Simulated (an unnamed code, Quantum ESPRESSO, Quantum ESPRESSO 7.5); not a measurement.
# honeycomb BAs, layer by layer

Wanted: polarisability and band edges of honeycomb BAs, layer by layer.

Calculated with Quantum ESPRESSO 7.5; plane-wave DFT, PBE, GBRV ultrasoft pseudopotentials (geometry by the unnamed code with PAW datasets; geometry under PBE and PBE-D3(BJ)).

**1. The starting structure**

The cell holds 2 atoms: 1 As and 1 B. Cell: a = 3.390 Å, b = 3.390 Å, c = 17.000 Å, α = 90.0°, β = 90.0°, γ = 120.0°. It derives from BAs. Vacuum lies along c.

This sheet is a model structure: its symmetry is held, and its stability is not tested here.

**2. Relaxation with the unnamed code, 1 layer**

The geometry comes first, from a plane-wave PAW code, so that the later runs on this slab share one structure.

input.yaml

```yaml
crystal:
  lattice:
    - [3.39, 0.0, 0.0]
    - [-1.695, 2.9358261188, 0.0]
    - [0.0, 0.0, 17.0]
  atoms:
    - { symbol: As, position: [0.6666666667, 0.3333333333, 0.5] }
    - { symbol: B, position: [0.3333333333, 0.6666666667, 0.5] }
kpoints:
  mp_grid: { grid: [12, 12, 1] }
hamiltonian:
  xc: pbe
scf:
  occupations: { method: fermi_dirac, width: 0.05 }
  convergence: { dr2_threshold: 1.0e-08 }
efield:
  axis: 3
  dipole_correction: true
  ramp_position: 0.97
  ramp_width: 0.04
relax:
  f_tol: 0.01
  cell: { fix: [c, alpha, beta] }
output:
  write_potential: true
  write_density: true
  volumetric_format: npy
```

Command:

```bash
> dft run input.yaml --threads 4 --pin off --max-ram 8192MiB --backend cpu --events-out ev --progress --plain --runs-dir out
```

Numbers of over 12 decimals in the logs are rounded to 6 here.

The log of the run:

```text
Warning: relax.cell: scf.convergence.dr2_threshold = 1e-8 eV is looser than the 2e-10 eV advised for a relaxation that steers and ends on the stress (1e-10 eV for each atom of the cell: 2). What an SCF threshold leaves in a stress goes as its square root, and in the free energy as the threshold itself, and one threshold admits the most on a small cell: [figures from the program's tests cut] Set scf.convergence.dr2_threshold to 2e-10 eV or tighter. The threshold is an SCF's pass mark: one that does not reach it within its budget of iterations ends unconverged, or closes short of it on a stop that the run arms, and scf.convergence.dr2_threshold's page says what that costs each kind of run
Engine: dft, aarch64-unknown-linux-gnu
Pseudopotentials: kind: paw
Pseudopotential: As, paw, valence charge 15, recommended cutoff 420 eV (normal), As.paw
Pseudopotential: B, paw, valence charge 3, recommended cutoff 420 eV (normal), B.paw
Functional definition: PBE
  parameter kappa = 0.804
  parameter beta = 0.066725
  exchange = pbe_x(kappa = kappa, mu = beta*pi^2/3)
  correlation = pbe_c(beta = beta)
Crystal: 2 atoms, lattice volume = 169.192 Å³
Basis set: ecut = 420 eV, 3333 PW (Γ), exchange–correlation on 48×48×240 points (8 copies of the dense FFT grid, shifted against one another)
Bands: 13, of which v1, the nominal top of the filled ones, is band 9 counted from 1 (8 counted from 0)
Symmetry: 6 space group operations
k-points: 19 of 144 (time reversal used)
Non-local potential: As, projectors of the file, l = 0: 2, l = 1: 2, l = 2: 3, l = 3: 1
Non-local potential: B, projectors of the file, l = 0: 2, l = 1: 2, l = 2: 1
PAW form: soft (Blöchl's): semilocal exchange-correlation on the pseudo side does not see the compensation charge
PAW one-centre angular grid: As, 590 points (default); XC on 64 Gauss nodes
PAW one-centre angular grid: B, 110 points (default); XC on 64 Gauss nodes
Initial density: superposition of atomic densities (neutral atoms: chi_scale 0, normalization atom), corrected by the library's trained network
Initial wavefunctions: pseudopotential atomic-orbital guess
Functional: x = pbe(κ = 0.804, μ = 0.219515), c = pbe(β = 0.066725)
SCF iter   1: F=—  HF=-5011.340259 eV  |F-HF|=—  |Δ(HF+E_count)|=         —  Δρ=1.28e-3  dr2=2.76e-3  ethr=1.77e-3  p=-0.000 e·Å  D=-2.04e-4 V/Å  ΔV_dip=0.00 eV  dr2_dipole=4.97e-8  V_vac-E_F(+/−)=4.54/4.53 eV  ⟨swp⟩=6.2  Hψ=1554  notcnv=0
efield: sawtooth ramp at fractional position 0.9700 (set: `efield.ramp_position`, or a place that a band, a saddle search or an elastic batch's reference lends), width 0.0400; the density the first Hamiltonian is built on has a dipole p = -0.000 e·Å; the dipole correction subtracts the counter field D = -2.04e-4 V/Å, which shifts the + side's vacuum level by +0.00 eV against the − side's; the planar-averaged density in the ramp window peaks in size at 2.8e-5 e/Å³
preconditioner: auto → none  [insulator: Δε(μ)=0.729 eV  Ē_g=10.914 eV  σ=0.050 eV  W_gap=1.00  n_scr=10 (ndim 8)  ℏωp=8.1 eV  f_vac=0.747  D(μ)=0.00/eV (n_scr^D=0)  ε∞_Penn≈1.5]
SCF iter   2: F=—  HF=-5011.342333 eV  |F-HF|=—  |Δ(HF+E_count)|=   2.07e-3  Δρ=4.81e-4  dr2=3.44e-4  ethr=1.53e-5  p=-0.000 e·Å  D=-4.08e-5 V/Å  ΔV_dip=0.00 eV  dr2_dipole=2.24e-9  V_vac-E_F(+/−)=4.53/4.53 eV  ⟨swp⟩=2.0  Hψ=529  notcnv=0
SCF iter   3: F=—  HF=-5011.342903 eV  |F-HF|=—  |Δ(HF+E_count)|=   5.70e-4  Δρ=2.46e-4  dr2=8.29e-5  ethr=1.91e-6  p=-0.000 e·Å  D=-7.49e-5 V/Å  ΔV_dip=0.00 eV  dr2_dipole=1.49e-8  V_vac-E_F(+/−)=4.54/4.53 eV  ⟨swp⟩=2.0  Hψ=381  notcnv=0
SCF iter   4: F=—  HF=-5011.343063 eV  |F-HF|=—  |Δ(HF+E_count)|=   1.61e-4  Δρ=2.34e-5  dr2=9.23e-7  ethr=4.61e-7  p=0.000 e·Å  D=7.17e-5 V/Å  ΔV_dip=-0.00 eV  dr2_dipole=3.61e-8  V_vac-E_F(+/−)=4.54/4.54 eV  ⟨swp⟩=2.0  Hψ=391  notcnv=0
SCF iter   5: F=—  HF=-5011.343055 eV  |F-HF|=—  |Δ(HF+E_count)|=   8.65e-6  Δρ=1.10e-5  dr2=2.23e-7  ethr=5.13e-9  p=-0.000 e·Å  D=-5.81e-5 V/Å  ΔV_dip=0.00 eV  dr2_dipole=2.48e-8  V_vac-E_F(+/−)=4.54/4.54 eV  ⟨swp⟩=2.0  Hψ=419  notcnv=0
SCF iter   6: F=—  HF=-5011.343055 eV  |F-HF|=—  |Δ(HF+E_count)|=   1.73e-7  Δρ=5.92e-6  dr2=3.23e-7  ethr=1.24e-9  p=0.000 e·Å  D=9.22e-5 V/Å  ΔV_dip=-0.00 eV  dr2_dipole=6.11e-8  V_vac-E_F(+/−)=4.53/4.54 eV  ⟨swp⟩=3.1  Hψ=491  notcnv=0
SCF iter   7: F=-5011.343055 eV  HF=-5011.343055 eV  |F-HF|=1.11e-8  |Δ(HF+E_count)|=   7.93e-8  Δρ=8.66e-7  dr2=1.24e-9  ethr=5.56e-11  p=-0.000 e·Å  D=-1.56e-6 V/Å  ΔV_dip=0.00 eV  dr2_dipole=1.09e-11  V_vac-E_F(+/−)=4.54/4.54 eV  ⟨swp⟩=7.6  Hψ=1470  notcnv=0
SCF 1 converged in 7 iterations: F = -5011.343055 eV  dr2 = 1.24e-9
  greatest PAW one-centre occupation: 0.999 electrons in one spin orbital (limit 2), on the As atom at site 0 (counted from 0), in its partial waves of l = 2
relax step   1: F+E_penalty+E_count = -5011.34305488 eV  Δ(F+E_penalty+E_count) = +0.000e0 eV  max|allowed force component| = 2.474e-6 eV/Å  Δτ_max = 0.0000 Å  P = -0.107 GPa  Ω = 169.192 Å³  fix = [c, alpha, beta]  reactions: c -0.000 GPa  (7 SCF iters, accepted)
Crystal: 2 atoms, lattice volume = 168.853 Å³
Basis set: ecut = 420 eV, 3309 PW (Γ), exchange–correlation on 48×48×240 points (8 copies of the dense FFT grid, shifted against one another)
Initial density: handed on by an earlier stage of this run
Initial wavefunctions: those handed on with the density
iter 1 solved again at ethr=5.15e-7 eV; its pass at ethr=3.10e-3 eV (dr2=9.27e-5 eV) is discarded
SCF iter   1: F=—  HF=-5011.343365 eV  |F-HF|=—  |Δ(HF+E_count)|=         —  Δρ=1.82e-4  dr2=9.62e-5  ethr=5.15e-7  p=-0.000 e·Å  D=-1.56e-6 V/Å  ΔV_dip=0.00 eV  dr2_dipole=1.12e-11  V_vac-E_F(+/−)=4.54/4.54 eV  ⟨swp⟩=2.2  Hψ=1579  notcnv=0
efield: sawtooth ramp at fractional position 0.9700 (set: `efield.ramp_position`, or a place that a band, a saddle search or an elastic batch's reference lends), width 0.0400; the density the first Hamiltonian is built on has a dipole p = -0.000 e·Å; the dipole correction subtracts the counter field D = -1.56e-6 V/Å, which shifts the + side's vacuum level by +0.00 eV against the − side's; the planar-averaged density in the ramp window peaks in size at 3.9e-7 e/Å³
preconditioner: auto → none  [insulator: Δε(μ)=0.753 eV  Ē_g=10.970 eV  σ=0.050 eV  W_gap=1.00  n_scr=10 (ndim 8)  ℏωp=8.1 eV  f_vac=0.743  D(μ)=0.00/eV (n_scr^D=0)  ε∞_Penn≈1.5]
[...]
efield: sawtooth ramp at fractional position 0.9700 (set: `efield.ramp_position`, or a place that a band, a saddle search or an elastic batch's reference lends), width 0.0400; the density the first Hamiltonian is built on has a dipole p = -0.000 e·Å; the dipole correction subtracts the counter field D = -1.86e-6 V/Å, which shifts the + side's vacuum level by +0.00 eV against the − side's; the planar-averaged density in the ramp window peaks in size at 3.8e-7 e/Å³
preconditioner: auto → none  [insulator: Δε(μ)=0.754 eV  Ē_g=10.978 eV  σ=0.050 eV  W_gap=1.00  n_scr=10 (ndim 8)  ℏωp=8.1 eV  f_vac=0.743  D(μ)=0.00/eV (n_scr^D=0)  ε∞_Penn≈1.5]
SCF iter   2: F=—  HF=-5011.343415 eV  |F-HF|=—  |Δ(HF+E_count)|=   1.02e-5  Δρ=4.83e-5  dr2=5.11e-6  ethr=2.64e-7  p=0.000 e·Å  D=1.42e-6 V/Å  ΔV_dip=-0.00 eV  dr2_dipole=1.82e-11  V_vac-E_F(+/−)=4.53/4.53 eV  ⟨swp⟩=2.0  Hψ=318  notcnv=0
SCF iter   3: F=—  HF=-5011.343405 eV  |F-HF|=—  |Δ(HF+E_count)|=   1.01e-5  Δρ=1.42e-5  dr2=2.99e-7  ethr=2.84e-8  p=-0.000 e·Å  D=-1.03e-6 V/Å  ΔV_dip=0.00 eV  dr2_dipole=5.26e-12  V_vac-E_F(+/−)=4.53/4.53 eV  ⟨swp⟩=2.0  Hψ=319  notcnv=0
SCF iter   4: F=—  HF=-5011.343405 eV  |F-HF|=—  |Δ(HF+E_count)|=   3.93e-8  Δρ=4.28e-6  dr2=2.04e-8  ethr=1.66e-9  p=0.000 e·Å  D=1.22e-6 V/Å  ΔV_dip=-0.00 eV  dr2_dipole=1.36e-11  V_vac-E_F(+/−)=4.53/4.53 eV  ⟨swp⟩=2.2  Hψ=332  notcnv=0
SCF iter   5: F=-5011.343405 eV  HF=-5011.343405 eV  |F-HF|=5.88e-10  |Δ(HF+E_count)|=   5.17e-9  Δρ=9.76e-7  dr2=1.11e-9  ethr=5.56e-11  p=-0.000 e·Å  D=-2.38e-6 V/Å  ΔV_dip=0.00 eV  dr2_dipole=3.53e-11  V_vac-E_F(+/−)=4.53/4.53 eV  ⟨swp⟩=8.2  Hψ=1295  notcnv=0
SCF 3 converged in 5 iterations: F = -5011.343405 eV  dr2 = 1.11e-9
relax step   3: F+E_penalty+E_count = -5011.34340523 eV  Δ(F+E_penalty+E_count) = -7.525e-5 eV  max|allowed force component| = 1.435e-6 eV/Å  Δτ_max = 0.0000 Å  P = +0.000 GPa  Ω = 168.611 Å³  energy of the carried Pulay correction = +5.958e-5 eV  fix = [c, alpha, beta]  reactions: c +0.000 GPa  (5 SCF iters, accepted)
Initial wavefunctions: pseudopotential atomic-orbital guess (no wavefunctions were taken with the density)
iter 1 solved again at ethr=8.04e-8 eV; its pass at ethr=3.10e-3 eV (dr2=1.45e-5 eV) is discarded
SCF iter   1: F=—  HF=-5011.343348 eV  |F-HF|=—  |Δ(HF+E_count)|=         —  Δρ=3.03e-6  dr2=3.00e-9  ethr=8.04e-8  p=-0.000 e·Å  D=-2.38e-6 V/Å  ΔV_dip=0.00 eV  dr2_dipole=3.44e-11  V_vac-E_F(+/−)=4.53/4.53 eV  ⟨swp⟩=4.1  Hψ=2340  notcnv=0
efield: sawtooth ramp at fractional position 0.9700 (set: `efield.ramp_position`, or a place that a band, a saddle search or an elastic batch's reference lends), width 0.0400; the density the first Hamiltonian is built on has a dipole p = -0.000 e·Å; the dipole correction subtracts the counter field D = -2.38e-6 V/Å, which shifts the + side's vacuum level by +0.00 eV against the − side's; the planar-averaged density in the ramp window peaks in size at 3.8e-7 e/Å³
eigensolver tolerance schedule: the retry pair's looser diagonalisation over-reported the residual by 4822.40 of it (diagonalisation noise at 0.14 of the residual, at the tolerance the schedule requests for it); recorded, not acted on — ethr = c·dr2/N_el stays at c = 1.0e-1
preconditioner: auto → none  [insulator: Δε(μ)=0.758 eV  Ē_g=10.974 eV  σ=0.050 eV  W_gap=1.00  n_scr=10 (ndim 8)  ℏωp=8.1 eV  f_vac=0.743  D(μ)=0.00/eV (n_scr^D=0)  ε∞_Penn≈1.5]
SCF iter   2: F=—  HF=-5011.343344 eV  |F-HF|=—  |Δ(HF+E_count)|=   4.51e-6  Δρ=1.55e-6  dr2=9.16e-10  ethr=1.67e-11  p=0.000 e·Å  D=1.91e-6 V/Å  ΔV_dip=-0.00 eV  dr2_dipole=3.08e-11  V_vac-E_F(+/−)=4.53/4.53 eV  ⟨swp⟩=11.7  Hψ=1771  notcnv=0
SCF iter   3: F=-5011.343344 eV  HF=-5011.343344 eV  |F-HF|=6.90e-10  |Δ(HF+E_count)|=   3.13e-9  Δρ=5.02e-7  dr2=9.16e-10  ethr=5.09e-12  p=-0.000 e·Å  D=-4.98e-6 V/Å  ΔV_dip=0.00 eV  dr2_dipole=1.66e-10  V_vac-E_F(+/−)=4.53/4.53 eV  ⟨swp⟩=5.8  Hψ=1262  notcnv=0
SCF 4 converged in 3 iterations: F = -5011.343344 eV  dr2 = 9.16e-10
relax step   4: F+E_penalty+E_count = -5011.34334392 eV  Δ(F+E_penalty+E_count) = +6.131e-5 eV  max|allowed force component| = 5.062e-6 eV/Å  Δτ_max = 0.0000 Å  P = -0.000 GPa  Ω = 168.611 Å³  fix = [c, alpha, beta]  reactions: c -0.000 GPa  stress off target by 4.42e-5 GPa on what of the cell is left free  SCF on the basis re-selected at this cell (its energy is not comparable with the rows above)  (3 SCF iters)
basis re-selected at this cell: Δ(F+E_penalty+E_count) = +6.131e-5 eV, ΔP = -0.000 GPa vs the last step (what re-selecting the basis moved, of the pressure what is left beyond the Pulay correction that the steps carried, after the strain that the cell walked since its last selection, with what the two solves' SCF thresholds leave and, on support functions, any second-order correction that the steps lacked; it is no m [...]
WARN: The output density's exchange-correlation potential varies sharply where the density is thin. Do not read a vacuum level from v_tot or v_xc, or from such a field of the output density. On a cell that repeats whose density bears no net charge and no dipole along the vacuum's axis use v_es (v_loc + v_h of the components); under efield.dipole_correction with no amplitude use v_es + v_field, which holds any externa [...]
SCF converged after 3 iterations
Free energy (F): -5011.343344 eV
Harris-Foulkes:  -5011.343344 eV  (|F-HF|=6.90e-10)
Internal energy: -5011.343332 eV  (E = F + TS)
E sigma→0 (E₀):  -5011.343338 eV
Entropy (-TS):   -0.000012 eV (-0.006 meV/atom)
Fermi energy:    -1.991377 eV
Dipole field:    D = 0.000014 V/Å  (p = 0.000013 e·Å, saw-weighted, corrected)
Work function:   Φ+ = 4.5292 eV   Φ− = 4.5294 eV
Levels:          The Fermi level and band energies are counted from a zero that moves with the ramp; work functions are not
--- Per-component energies (eV) ---
  E_band       = -446.112043
  E_kinetic    = 149.268640
  E_local      = -8494.917932  (includes V_loc(G=0)·N_el)
  E_nonlocal   = -657.571148
  E_hartree    = 4222.580357
  E_xc         = -109.689200
  E_vxc        = -115.216517  (∫ρ·V_xc dr)
  E_paw        = -1915.168464  (= ΣΔE_a)
  E_vpaw       = 227.164199  (= ΣTr[D̂ρ^β])
  E_aug_tail   = 0.000004  (compensation charges beyond the density's cutoff)
  E_efield     = 0.000000  (sawtooth field / dipole correction)
  E_vefield    = -0.000043  (∫n·V_field dr)
  E_ewald      = 1794.154411
  E_smearing   = -0.000012  (= −TS)
  E_closure    = 0.000000  (closes the sum)
  Σ components = -5011.343344   (vs F -5011.343344, Δ=0.00e0)
--- Forces (eV/Å), atoms counted from 1 ---
  atom   1  As     0.00000000    -0.00000000    -0.00000751
  atom   2  B      0.00000000     0.00000000    -0.00001763
  max |Σ_I F_I| component: 2.51e-5 eV/Å
--- Stress (GPa, compression-positive) ---
       -0.000044      -0.000000      -0.000000
       -0.000000      -0.000044       0.000000
       -0.000000       0.000000      -0.000142
  P = ⅓ Tr σ = -0.0001 GPa (-0.001 kbar)
--- Band table (eV; the first three rows and the last of 19) ---
  k-point 0: bands = [... 5 lower, -16.1907, -6.2871, -3.9043, -3.9043, 1.2344, 1.4246, 2.3318, 2.4492]
  k-point 1: bands = [... 5 lower, -16.0947, -6.1784, -4.5389, -4.1137, 1.3662, 1.5754, 2.4483, 2.7068]
  k-point 2: bands = [... 5 lower, -15.8104, -5.9161, -5.8554, -4.5994, 1.2761, 1.7559, 2.7856, 3.2804]
  k-point 18: bands = [... 5 lower, -13.3051, -10.2592, -8.3511, -2.3706, -1.6121, 4.0499, 4.2363, 6.1087]
--- Relaxed structure (3 steps of the walk, 3 accepted, 1 SCFs on fresh bases) ---
  F+E_penalty+E_count = -5011.34334392 eV   max|allowed force component| = 5.062e-6 eV/Å   (the final SCF, on the basis selected at the relaxed cell)
  cell:  # Å, volume = 168.6114 Å³
    - [3.384182, -4.3061307733094326e-19, 0]
    - [-1.692091, 2.930788, 0]
    - [0, 0, 17.0]
  atoms:
    - { symbol: As, position: [0.666667, 0.333333, 0.500000] }
    - { symbol: B, position: [0.333333, 0.666667, 0.500000] }
```

It took 3.6 s on 4 threads of Arm Neoverse V1, shared host; peak memory 0.42 GiB; 13 s of CPU time.

Step by step:

| step | energy less that of the first step (eV) | largest force component (eV/Å) | pressure (GPa) | volume (Å³) |
| --- | --- | --- | --- | --- |
| 1 | 0.0000 | 0.0000 | -0.11 | 169.19 |
| 2 | -0.0003 | 0.0000 | -0.04 | 168.85 |
| 3 | -0.0003 | 0.0000 | 0.00 | 168.61 |
| 4* | -0.0003 | 0.0000 | 0.00 | 168.61 |

Relaxation steps marked * repeat the geometry before them on a plane-wave basis chosen anew for their cell, so energy and pressure can jump there.

| cell as run | before | after | change |
| --- | --- | --- | --- |
| a (Å) | 3.390 | 3.384 | -0.2 % |
| b (Å) | 3.390 | 3.384 | -0.2 % |

The relaxed structure:

```
As B
1.0
     3.38418    0.00000    0.00000
    -1.69209    2.93079    0.00000
     0.00000    0.00000   17.00000
As B
1 1
Direct
  0.66667 0.33333 0.50000
  0.33333 0.66667 0.50000
```

This step gave:

* free energy: -5011.3433 eV
* Fermi energy: -1.991 eV
* gap by band count: 0.7585 eV
* symmetry operations: 6
* dipole along the normal: 1.30e-5 e·Å
* vacuum level at the upper face over a Fermi level inside the gap: 4.529 eV
* vacuum level at the lower face over a Fermi level inside the gap: 4.529 eV

[end of part 1 of 7]

[Logs are printed without paths, hosts, clocks, repeated set-up lines and the standing remarks that a program may print on its own settings, such as how far it seeks lower states.]

[Hosts, paths, dates, database ids (printed as entryN), source tags and the programs' standing remarks are cut or masked in the printed files.]

[Maps of the electrostatic potential energy from the unnamed code leave out the sawtooth potential of an applied field or a dipole correction, so their vacuum need not be flat; planar profiles and work functions include it.]
